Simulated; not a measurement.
# Lattice dynamics of CaS (model cell, started as zinc blende), part 2 of 3

How does CaS (model cell, started as zinc blende) vibrate, and is this structure a minimum?

DFT PBEsol, scalar-relativistic, plane waves, PAW; PAW set soft_1.

So far: The starting structure; Relaxation. The relaxed cell has a = 6.229 Å (conventional setting).

The structure was built from a prototype and need not be the compound's stable phase.

## Step 3: Tight relaxation

Phonons need a cell at rest on their own settings, so the relaxation is repeated with tight tolerances on forces and stress, using the mesh and the filling of the phonon run that follows.

Contents of input.yaml:

```yaml
crystal:
  lattice:
    - [0.0, 3.1142573413, 3.1142573413]
    - [3.1142573413, 0.0, 3.1142573413]
    - [3.1142573413, 3.1142573413, 0.0]
  atoms:
    - { symbol: Ca, position: [0.0, 0.0, 0.0] }
    - { symbol: S, position: [0.25, 0.25, 0.25] }
kpoints:
  mp_grid: { grid: [8, 8, 8] }
hamiltonian:
  xc: pbesol
  pseudopotentials: { kind: paw, paw: { folder: soft_1 }, xc_functional: pbe }
scf:
  occupations: { method: fixed }
output:
  forces: true
  stress: true
  eigenvalues: true
  write_density: true
  write_potential: true
  elf: true
  volumetric_format: npy
relax:
  adjacent_minimum: "off"
  f_tol: 0.001
  max_steps: 60
  cell: { stress_tol: 0.01 }
```

On the command line:

```console
$ dft run input.yaml --threads 4 --pin off --max-ram 10240MiB --backend cpu --events-out ev --progress --plain --runs-dir out
```

Numbers of over 12 decimals in the logs are rounded to 6 here.

What it wrote:

```text
[...]
Crystal: 2 atoms, lattice volume = 60.408 Å³
Basis set: ecut = 420 eV, 1243 PW (Γ), exchange–correlation on 60×60×60 points (8 copies of the dense FFT grid, shifted against one another)
Bands: 12, of which v1, the nominal top of the filled ones, is band 8 counted from 1 (7 counted from 0)
Symmetry: 24 space group operations
[...]
k-points: 29 of 512 (time reversal used)
[...]
k-point 28: bands = [... 4 lower, -6.9437, 1.8088, 1.9042, 2.4970, 6.4936, 7.8530, 9.1026, 9.4676]
--- Relaxed structure (2 steps of the walk, 2 accepted, 1 SCFs on fresh bases) ---
[...]
cell:  # Å, volume = 60.3887 Å³
    - [0, 3.113927, 3.113927]
    - [3.113927, 0, 3.113927]
    - [3.113927, 3.113927, 0]
  atoms:
    - { symbol: Ca, position: [0, 0, 0] }
    - { symbol: S, position: [0.25, 0.25, 0.25] }
[key lines of the parts left out:]
SCF converged after 5 iterations
Free energy (F): -2682.400828 eV
Fermi energy:    2.552750 eV
P = ⅓ Tr σ = 0.0027 GPa (0.027 kbar)
```

Run time: 2.4 s. Hardware: 4 threads of Arm Neoverse V2, shared host; peak memory 0.34 GiB; 8.5 s of CPU time.

Little changed from the start: no atom moved by 0.005 Å and no cell edge by 0.1 %.

This step gave:

```yaml
pressure: 0.002733 GPa
gap_on_the_k_mesh: 3.589 eV
volume_per_atom: 30.19 Å³
```

Valence density in the ac plane of a cell with a along [110], b along [-110] and c along [001] of the cube at fractional y = 0.000, with atoms of Ca and S within 0.2 Å of it. It is the smooth field of the valence electrons, not physical close to the nuclei.

Ten steps, logarithmic in the rise over the least value, from '_' (0.0 e/Å³) to '@' (6.4 e/Å³), each cell a mean:
```
@@%%**--::------::--**%%@@@@##==::::----::::==##@@
##**==--====++====--==**####++----==++++==----++##
==----==++******++==----====----==++****++==----==
....::==**++==++++==::......::--++**++++**++--::..
__..::==++++==++++==::..____..--++**==++**++--..__
____::--++******++--::______..::==++****++==::..__
____..::--==++==--::..________..--==++++==--..____
______..::------::..__________....::----::....____
________..........________________........________
__________________________________________________
__________________________________________________
__________________________________________________
__________________________________________________
::..________________....::::..________________..::
**==::______________::++**++--..____________..--++
%%##++::__________::++##%%%%**--..________..--**%%
@@@@**::..........::**@@@@@@##==............==%%@@
```
Columns run along a (8.8 Å), rows up along c (6.2 Å), edges of the conventional cell, whose origin can differ from the input's. Atoms in or near the plane, at fractional coordinates: Ca at (0.50, 0.00), Ca at (0.00, 0.00), S at (0.75, 0.75), S at (0.25, 0.75).

ELF in the ac plane of a cell with a along [110], b along [-110] and c along [001] of the cube at fractional y = 0.000, with atoms of Ca and S within 0.2 Å of it. It is the smooth field of the valence electrons, not physical close to the nuclei.

Ten even steps from '_' (0.01) to '@' (0.86), each cell a mean:
```
@@@@**..==%%@@%%==..**@@@@@@%%--::##%%%%##::--%%@@
@@##----%%@@@@@@%%----##@@%%++::**@@@@@@@@**::++%%
==::::##@@%%##@@@@##::::==--..==@@@@####@@@@==..--
__..++@@@@==..==@@@@++..____::%%@@##::::##@@##::__
__::##@@@@==__==@@@@##::____++%%@@##....##@@%%==__
__::**@@@@%%##%%@@@@**::____==%%@@@@####@@@@%%==__
__..==##@@@@@@@@@@##==..____--**%%@@@@@@@@%%**::__
____::++##%%@@%%##++::______..--**%%@@@@%%**--..__
______..==******==..__________..--++****++--..____
________..::::::..________________..::::..________
__________________________________________________
__________________________________________________
__________________________________________________
..______________________....____________________..
##**::______________::**##**==..____________..==##
@@@@**..__..::..__..##@@@@@@%%--____::::____--%%@@
@@@@%%....==**==....%%@@@@@@@@==__--**++::__++@@@@
```
Columns run along a (8.8 Å), rows up along c (6.2 Å), edges of the conventional cell, whose origin can differ from the input's. Atoms in or near the plane, at fractional coordinates: Ca at (0.50, 0.00), Ca at (0.00, 0.00), S at (0.75, 0.75), S at (0.25, 0.75).

Electrostatic potential energy in the ac plane of a cell with a along [110], b along [-110] and c along [001] of the cube at fractional y = 0.000, with atoms of Ca and S within 0.2 Å of it. With pseudopotentials it is smooth inside the atoms' cores, unlike the true potential.

Ten even steps from '_' (-47 eV) to '@' (9 eV), each cell a mean:
```
__..++%%@@@@@@@@@@%%++______--##%%@@@@@@@@%%##--__
::==##%%%%%%##%%%%%%##==::--**%%%%%%####%%%%%%**--
##%%%%%%##--::--##%%%%######%%%%%%++::::++%%%%%%##
%%@@@@%%==..--..==%%@@@@%%@@@@@@##::::::::##@@@@@@
@@@@@@%%==..--..==%%@@@@@@@@@@@@##::::::::##@@@@@@
@@@@@@@@##--::--##@@@@@@@@@@@@@@%%++::::++%%@@@@@@
@@@@@@@@@@%%##%%@@@@@@@@@@@@@@@@@@%%####%%@@@@@@@@
@@@@@@@@@@@@@@@@@@@@@@@@@@@@@@@@@@@@@@@@@@@@@@@@@@
@@@@@@@@@@@@@@@@@@@@@@@@@@@@@@@@@@@@@@@@@@@@@@@@@@
@@@@@@@@@@@@@@@@@@@@@@@@@@@@@@@@@@@@@@@@@@@@@@@@@@
@@@@@@@@@@@@@@@@@@@@@@@@@@@@@@@@@@@@@@@@@@@@@@@@@@
@@@@@@@@@@@@@@@@@@@@@@@@@@@@@@@@@@@@@@@@@@@@@@@@@@
@@@@@@@@@@@@@@@@@@@@@@@@@@@@@@@@@@@@@@@@@@@@@@@@@@
%%%%@@@@@@@@@@@@@@@@@@%%%%%%%%@@@@@@@@@@@@@@@@%%%%
++**%%@@@@@@@@@@@@%%%%**++**##%%@@@@@@@@@@@@%%##**
__::**%%@@@@@@@@@@%%**::__..==##@@@@@@@@@@%%##==..
____++%%@@@@@@@@@@%%++______::##%%@@@@@@@@%%##::__
```
Columns run along a (8.8 Å; values clipped at the 3rd and 97th percentile), rows up along c (6.2 Å), edges of the conventional cell, whose origin can differ from the input's. Atoms in or near the plane, at fractional coordinates: Ca at (0.50, 0.00), Ca at (0.00, 0.00), S at (0.75, 0.75), S at (0.25, 0.75).

The forces vanish by symmetry and the pressure is 0.003 GPa, within the tolerances set. The cell now holds 30.19 Å³/atom.

## Step 4: Zone-centre response

The zone centre comes first: it holds the modes that light can see, as far as symmetry allows. The response to a homogeneous field gives the Born charges and the dielectric tensor, and its change with displacement the Raman tensors.

input.yaml, the sections that differ from step 3:

```yaml
crystal:
  lattice:
    - [0.0, 3.1139274363, 3.1139274363]
    - [3.1139274363, 0.0, 3.1139274363]
    - [3.1139274363, 3.1139274363, 0.0]
  atoms:
    - { symbol: Ca, position: [0.0, 0.0, 0.0] }
    - { symbol: S, position: [0.25, 0.25, 0.25] }
output:
  eigenvalues: true
phonons:
  method: dfpt
  dielectric: true
  rigid_motions: translations
  raman: true
# kpoints, hamiltonian, scf: as in step 3
# relax: removed
```

What it wrote:

```text
[...]
Crystal: 2 atoms, lattice volume = 60.389 Å³
Basis set: ecut = 420 eV, 1243 PW (Γ), exchange–correlation on 60×60×60 points (8 copies of the dense FFT grid, shifted against one another)
Bands: 12, of which v1, the nominal top of the filled ones, is band 8 counted from 1 (7 counted from 0)
Symmetry: 24 space group operations
k-points: 95 of 512 (irreducible under 4 space group operations, time reversal used)
[...]
SCF iter   1: F=—  HF=-2682.865657 eV  |F-HF|=—  |Δ(HF+E_count)|=         —  Δρ=3.49e-2  dr2=1.21e0  ethr=3.10e-3  ⟨swp⟩=4.8  Hψ=6597  notcnv=0  defer=133
[...]
SCF iter   9: F=-2682.400828 eV  HF=-2682.400828 eV  |F-HF|=0.00e0  |Δ(HF+E_count)|=  2.18e-11  Δρ=4.89e-8  dr2=9.01e-13  ethr=1.00e-12  ⟨swp⟩=9.6  Hψ=8272  notcnv=0
SCF 1 converged in 9 iterations: F = -2682.400828 eV  dr2 = 9.01e-13
[...]
DFPT response loops at Γ: preconditioner auto → none (the input reference at scf.mixing.eps_inf says where Resta's filter doesn't serve); β = 0.50; Broyden in place of MSR1
── the response to a field inside a basis, on 8×8×8 k-points: an SCF that follows is theirs, and a resumed run solves both again ──
Bands: 9, of which v1, the nominal top of the filled ones, is band 8 counted from 1 (7 counted from 0)
k-points: 60 of 512 (irreducible under 6 space group operations, time reversal used)
[...]
Eigensolver: Dense (60 Hₖ)
SCF iter   1: F=—  HF=-2682.399483 eV  |F-HF|=—  |Δ(HF+E_count)|=         —  Δρ=5.62e-5  dr2=2.31e-7  ethr=1.00e-1
[...]
SCF iter   4: F=-2682.399485 eV  HF=-2682.399485 eV  |F-HF|=2.27e-11  |Δ(HF+E_count)|=   1.05e-9  Δρ=4.34e-7  dr2=3.80e-11  ethr=2.15e-11
SCF 1 converged in 4 iterations: F = -2682.399485 eV  dr2 = 3.80e-11
[...]
SCF converged after 9 iterations
Free energy (F): -2682.400828 eV
[...]
Internal energy: -2682.400828 eV  (E = F + TS)
E sigma→0 (E₀):  -2682.400828 eV
Fermi energy:    2.552750 eV
[...]
--- Band table (eV; the first three rows and the last of 95) ---
  k-point 0: bands = [... 4 lower, -7.4057, 2.3847, 2.3847, 2.3847, 6.1419, 8.4056, 8.4056, 10.5535]
  k-point 1: bands = [... 4 lower, -7.3547, 2.1492, 2.4051, 2.4051, 6.6059, 8.3052, 8.3052, 10.3267]
  k-point 2: bands = [... 4 lower, -7.2311, 1.7345, 2.4501, 2.4501, 7.5113, 8.2183, 8.2183, 9.8425]
  k-point 94: bands = [... 4 lower, -6.9437, 1.8088, 1.9042, 2.4970, 6.4936, 7.8530, 9.1026, 9.4676]
--- Phonons (Γ-DFPT): 2 representative perturbations + reference, on 95 of 512 k-points (Σ response iterations 6) ---
  k mesh reduced under 4 symmetry operations, with k and −k counted as one. Each operation leaves every solved perturbation unchanged. A smaller set is not considered because the run solves the response to a homogeneous field
  ASR residual: 9.442e-5 → 0.000e0 eV/Å²; symmetrization residual: 6.050e-8 eV/Å²
  ASR residual per site (eV/Å²): 4.01e-5 9.44e-5
  Γ frequencies (cm⁻¹): 0.00 0.00 0.00 263.95 263.95 263.95
  ε∞ (high-frequency dielectric tensor):
        3.706766     0.000000     0.000000
       -0.000000     3.706766     0.000000
        0.000000    -0.000000     3.706766
  ε⁰ (static dielectric tensor: ions relaxed, cell fixed):
        6.293126     0.000000    -0.000000
       -0.000000     6.293126     0.000000
       -0.000000    -0.000000     6.293126
  ε⁰ − ε∞ (ionic part):
        2.586360    -0.000000    -0.000000
       -0.000000     2.586360     0.000000
       -0.000000     0.000000     2.586360
  softest optical mode at Γ: 263.95 cm⁻¹; the repairs (sum rule, projections) moved no ω² at Γ by more than (0.90 cm⁻¹)²
  Born effective charges Z* (e; rows j = field, columns β = displacement):
    site 0:
         1.98467    0.00000    0.00000
        -0.00000    1.98467   -0.00000
        -0.00000   -0.00000    1.98467
    site 1:
        -1.98467   -0.00000   -0.00000
         0.00000   -1.98467    0.00000
         0.00000    0.00000   -1.98467
  Z* charge neutrality: 5.481e-6 e pre-enforcement
  k-mesh period / interband length: 35.2 Å / 1.54 Å = 22.93 at k = (0.0000, 0.0000, 0.0000), direct gap 3.757 eV — 14 or more, which is no proof of convergence
  Raman tensors (in the event stream and the table raman_tensors.tsv): an entry may err by 2.6e-3 Å², one of the second-order susceptibility by 2.1e-2 pm/V (basis, points and sum rule); their sum over the sites missed zero by 4.548e-5 Å² ahead of its enforcement
  optical modes at Γ without the LO–TO term, one row a degenerate level:
      ω (cm⁻¹)  modes    IR ((D/Å)²/amu)  static Raman (Å⁴/amu)  depolarisation
        263.95      3            15.3058                 9.0889           0.750
  optical modes at Γ + LO–TO along q̂ = [1.0000, 0.0000, 0.0000]:
      ω (cm⁻¹)  modes    IR ((D/Å)²/amu)  static Raman (Å⁴/amu)  depolarisation
        263.95      2            10.2039                 6.0593           0.750
        343.92      1             5.1019                 0.2126           0.750
  optical modes at Γ + LO–TO along q̂ = [0.0000, 1.0000, 0.0000]:
      ω (cm⁻¹)  modes    IR ((D/Å)²/amu)  static Raman (Å⁴/amu)  depolarisation
        263.95      2            10.2039                 6.0593           0.750
        343.92      1             5.1019                 0.2126           0.750
  optical modes at Γ + LO–TO along q̂ = [0.0000, 0.0000, 1.0000]:
      ω (cm⁻¹)  modes    IR ((D/Å)²/amu)  static Raman (Å⁴/amu)  depolarisation
        263.95      2            10.2039                 6.0593           0.750
        343.92      1             5.1019                 0.2126           0.750
```

Wall time 46 s (4 threads); peak memory 0.7 GiB.

Numbers from this step:

```yaml
sum_rule_residual_before_enforcement: 9.44e-5 eV/Å²
miss_of_the_charge_sum_rule: 5.48e-6 e
point_group: -43m
highest_optical_mode_at_the_zone_centre_no_lo_to_term: 263.9 cm⁻¹
lowest_optical_zone_centre_mode: 263.9 cm⁻¹
mean_high_frequency_dielectric_constant: 3.707
largest_born_charge_third_of_the_trace: 1.985 e
mean_static_dielectric_constant: 6.293
top_of_the_zone_centre_spectrum_with_the_field: 343.9 cm⁻¹
```

Without the LO-TO term. Patterns of degenerate modes are one choice out of their space. The modes at Γ (shares of kinetic energy by element, %):

| mode | frequency (cm⁻¹) | symmetry | Ca % | S % |
| --- | --- | --- | --- | --- |
| 1 | 0.0 | acoustic | 56 | 44 |
| 2 | 0.0 | acoustic | 56 | 44 |
| 3 | 0.0 | acoustic | 56 | 44 |
| 4 | 263.9 | T2 | 44 | 56 |
| 5 | 263.9 | T2 | 44 | 56 |
| 6 | 263.9 | T2 | 44 | 56 |

Displacements in mode 5 (263.9 cm⁻¹), the largest set to 1:
```
Ca1  0.01 -0.80  0.00
S2  -0.01  1.00  0.00
```

Optical modes at the zone centre, without and with the macroscopic field of the longitudinal modes; each column is sorted by frequency, so a row need not hold one and the same mode. Modes with and without the field, by row:

| rank among optical modes | no field (cm⁻¹) | q along (1, 0, 0) (cm⁻¹) |
| --- | --- | --- |
| 1 | 263.9 | 263.9 |
| 2 | 263.9 | 263.9 |
| 3 | 263.9 | 343.9 |

Born charge (rows field, columns displacement) (e), principal values of the symmetric part by kind of site:

| atom | atoms with these values | low | middle | high | mean |
| --- | --- | --- | --- | --- | --- |
| Ca1 | 1 | 1.98 | 1.98 | 1.98 | 1.98 |
| S2 | 1 | -1.98 | -1.98 | -1.98 | -1.98 |

In full for Ca1:

```
1.98 0.00 0.00
0.00 1.98 0.00
0.00 0.00 1.98
```

High-frequency dielectric tensor:

```
3.71 0.00 0.00
0.00 3.71 0.00
0.00 0.00 3.71
```

Static dielectric tensor (ions relaxed, fixed cell):

```
6.29 0.00 0.00
0.00 6.29 0.00
0.00 0.00 6.29
```

Transverse modes. Lines of the infrared spectrum (strongest = 100):

| position (cm⁻¹) | label | relative intensity |
| --- | --- | --- |
| 264 | T2 | 100 |

Activity x (w_L - w)^4 (n + 1)/w, 532 nm, 300 K; modes without the macroscopic field alone. Lines of the Raman spectrum (strongest = 100):

| position (cm⁻¹) | label | relative intensity |
| --- | --- | --- |
| 264 | T2 | 100 |

Static second-order susceptibility (pm/V), twice the coefficient d of second-harmonic generation. Second order susceptibility, by row:

| field along | xx | yy | zz | yz | xz | xy |
| --- | --- | --- | --- | --- | --- | --- |
| x | 0 | 0 | 0 | 13.15 | 0 | 0 |
| y | 0 | 0 | 0 | 0 | 13.15 | 0 |
| z | 0 | 0 | 0 | 0 | 0 | 13.15 |

Before it was imposed, the acoustic sum rule was missed by 9.4e-5 eV/Å² and the charge sum rule by 5.5e-6 e. Small misses are needed for a sound result but don't prove that mesh and cutoff are converged. The lowest optical mode is real, 264 cm⁻¹.

(Part 2 of 3 ends here.)

[Logs are printed without paths, hosts, clocks, repeated set-up lines and the standing remarks that a program may print on its own settings, such as how far it seeks lower states.]

[Hosts, paths, dates, database ids (printed as entryN), source tags and the programs' standing remarks are cut or masked in the printed files.]
